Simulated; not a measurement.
# Moving the knobs of a GW run on SiO (puckered monolayer (GeS type))

A base run on SiO (puckered monolayer (GeS type)), then changed inputs.

Main program and level: unnamed code; G0W0 on PBE, plane waves, PAW; PAW set soft_1.

This is a report of a sequence of runs, with most program output left out.

In doubt: GW ran without a cut-off Coulomb interaction for the vacuum (step 4), so the values of those runs are not to be relied on.

### 1. The structure

The cell holds 4 atoms: 2 Si and 2 O. Cell: a = 4.509 Å, b = 2.686 Å, c = 27.400 Å, α = 90.0°, β = 90.0°, γ = 90.0°. Vacuum lies along c.

The structure was relaxed with PBE. The runs that relaxed it are not among those shown. The Coulomb interaction is cut off across the vacuum.

### 2. The base run: 2×4×1 mesh, 299 empty bands, screening to 54 eV, PAW set soft_1 files

G0W0 replaces the xc potential by the self-energy, built once from these orbitals. Only a window of levels is corrected, while the sums run over the empty bands that the input names. This step takes PAW set soft_1 files.

Contents of input.yaml:

```yaml
crystal:
  lattice:
    - [4.5089660309, 0.0, 0.0]
    - [0.0, 2.6859207781, 0.0]
    - [0.0, 0.0, 27.4]
  atoms:
    - { symbol: Si, position: [0.1910117887, 0.0, 0.5381102152] }
    - { symbol: O, position: [0.4089882113, 0.5, 0.510104564] }
    - { symbol: Si, position: [0.6910117887, 0.5, 0.4618897848] }
    - { symbol: O, position: [-0.0910117887, 0.0, 0.489895436] }
  periodic: [true, true, false]
kpoints:
  mp_grid: { grid: [2, 4, 1] }
hamiltonian:
  xc: pbe
  pseudopotentials: { kind: paw, paw: { folder: soft_1 } }
scf:
  occupations: { method: fixed }
gw:
  n_empty_bands: 299
  ecut_chi: 54.0
  qp_bands: [v2, c2]
  qp_kpoints: band_edges
  screening: { model: contour_deformation }
```

On the command line:

```sh
$ dft run input.yaml --threads 4 --pin off --max-ram 17510MiB --backend cpu --events-out ev --progress --plain --runs-dir out
```

It took 45 s on 4 threads of Arm Neoverse V1, shared host; peak memory 2.5 GiB.

This step gave:

```yaml
bands_summed: 309
plane_waves_in_the_screening_matrix: 319
q_points_in_the_mesh: 8
g0w0_gap_on_the_mesh: 2.278 eV
k_of_the_valence_top: 0, -0.5, 0
k_of_the_conduction_bottom: 0, -0.5, 0
starting_gap_on_the_mesh: 1.439 eV
z_at_the_valence_top: 0.6375
z_at_the_conduction_bottom: 0.6513
least_direct_g0w0_gap_on_the_computed_points: 2.278 eV
```

The gap on the mesh goes from 1.44 eV to 2.28 eV, a correction of +0.84 eV. Between the two edge states, bare exchange in place of the xc potential would open the gap by 6.10 eV, and correlation takes back 5.26 eV.

### 3. Variant: taller cell

The cell differs from the one that the last finished run ended in (c 27.400 → 39.400 Å).

input.yaml, the sections that differ from step 2:

```yaml
crystal:
  lattice:
    - [4.5089660309, 0.0, 0.0]
    - [0.0, 2.6859207781, 0.0]
    - [0.0, 0.0, 39.4]
  atoms:
    - { symbol: Si, position: [0.1910117887, 0.0, 0.5265030431] }
    - { symbol: O, position: [0.4089882113, 0.5, 0.5070270318] }
    - { symbol: Si, position: [0.6910117887, 0.5, 0.4734969569] }
    - { symbol: O, position: [-0.0910117887, 0.0, 0.4929729682] }
  periodic: [true, true, false]
gw:
  n_empty_bands: 429
  ecut_chi: 54.0
  qp_bands: [v2, c2]
  qp_kpoints: band_edges
  screening: { model: contour_deformation }
# kpoints, hamiltonian, scf: as in step 2
```

Wall time 1.9 min (4 threads); peak memory 4.5 GiB.

The G0W0 gap on the mesh is 2.278 eV.

Against the base:

```tsv
setting	base	variant
empty bands	299	429
cell height (Å)	27.4	39.4
```

```tsv
quantity	variant	base
starting gap on the mesh	1.439	1.439
G0W0 gap on the mesh	2.278	2.278
least direct G0W0 gap on the computed points	2.278	2.278
Z at the valence top	0.637	0.637
Z at the conduction bottom	0.651	0.651
```

### 4. Variant: repeated sheets, Coulomb interaction not cut

The cell differs from the one that the last finished run ended in (c 39.400 → 18.100 Å).

input.yaml, the sections that differ from step 3:

```yaml
crystal:
  lattice:
    - [4.5089660309, 0.0, 0.0]
    - [0.0, 2.6859207781, 0.0]
    - [0.0, 0.0, 18.1]
  atoms:
    - { symbol: Si, position: [0.1910117887, 0.0, 0.557691707] }
    - { symbol: O, position: [0.4089882113, 0.5, 0.5152964118] }
    - { symbol: Si, position: [0.6910117887, 0.5, 0.442308293] }
    - { symbol: O, position: [-0.0910117887, 0.0, 0.4847035882] }
  periodic: [true, true, true]
gw:
  n_empty_bands: 197
  ecut_chi: 54.0
  qp_bands: [v2, c2]
  qp_kpoints: band_edges
  screening: { model: contour_deformation }
# kpoints, hamiltonian, scf: as in step 3
```

Elapsed: 13 s, on 4 threads; peak memory 1.3 GiB; 51 s of CPU time.

Against the base:

```tsv
setting	base	variant
empty bands	299	197
cell height (Å)	27.4	18.1
Coulomb cut-off	across the vacuum	none
```

```tsv
quantity	variant	base
starting gap on the mesh	1.439	1.439
G0W0 gap on the mesh	2.239	2.278
least direct G0W0 gap on the computed points	2.239	2.278
Z at the valence top	0.639	0.637
Z at the conduction bottom	0.653	0.651
```

### 5. Summary of results

* base: 2.28 eV, 45 s
* taller cell: 2.28 eV, 1.9 min
* repeated sheets, Coulomb interaction not cut: 2.24 eV, 13 s

What this shows: Taller cell: the gap moves by +0.001 eV and the time by a factor of 2.5. The variant differs from the base in empty bands and cell height together, so the change can't be laid to one of them. Repeated sheets, Coulomb interaction not cut: the gap moves by −0.04 eV and the time by a factor of 0.29; such settings are too crude to quote. The variant differs from the base in empty bands, cell height and Coulomb cut-off together, so the change can't be laid to one of them. All runs here use a coarse mesh and modest cutoffs; they test settings and are not final values. Mesh or cutoff lie under what a gap needs, so these runs test behaviour and cost; their gaps are not to be quoted. The mesh in the plane is coarse for a sheet; gap and any exciton binding can still move on denser ones.

[Paths, hosts, dates, memory and timing lines, banners, echoed tables and standing remarks are left out of the program output.]

[Logs are printed without paths, hosts, clocks, repeated set-up lines and the standing remarks that a program may print on its own settings, such as how far it seeks lower states.]

[Runs of the session that timed out or met a known fault of the program may be left out.]

[Cells called generated may have been cut or substituted from an entry of the Crystallography Open Database or the Materials Project.]

[Hosts, paths, dates, database ids (printed as entryN), source tags and the programs' standing remarks are cut or masked in the printed files.]
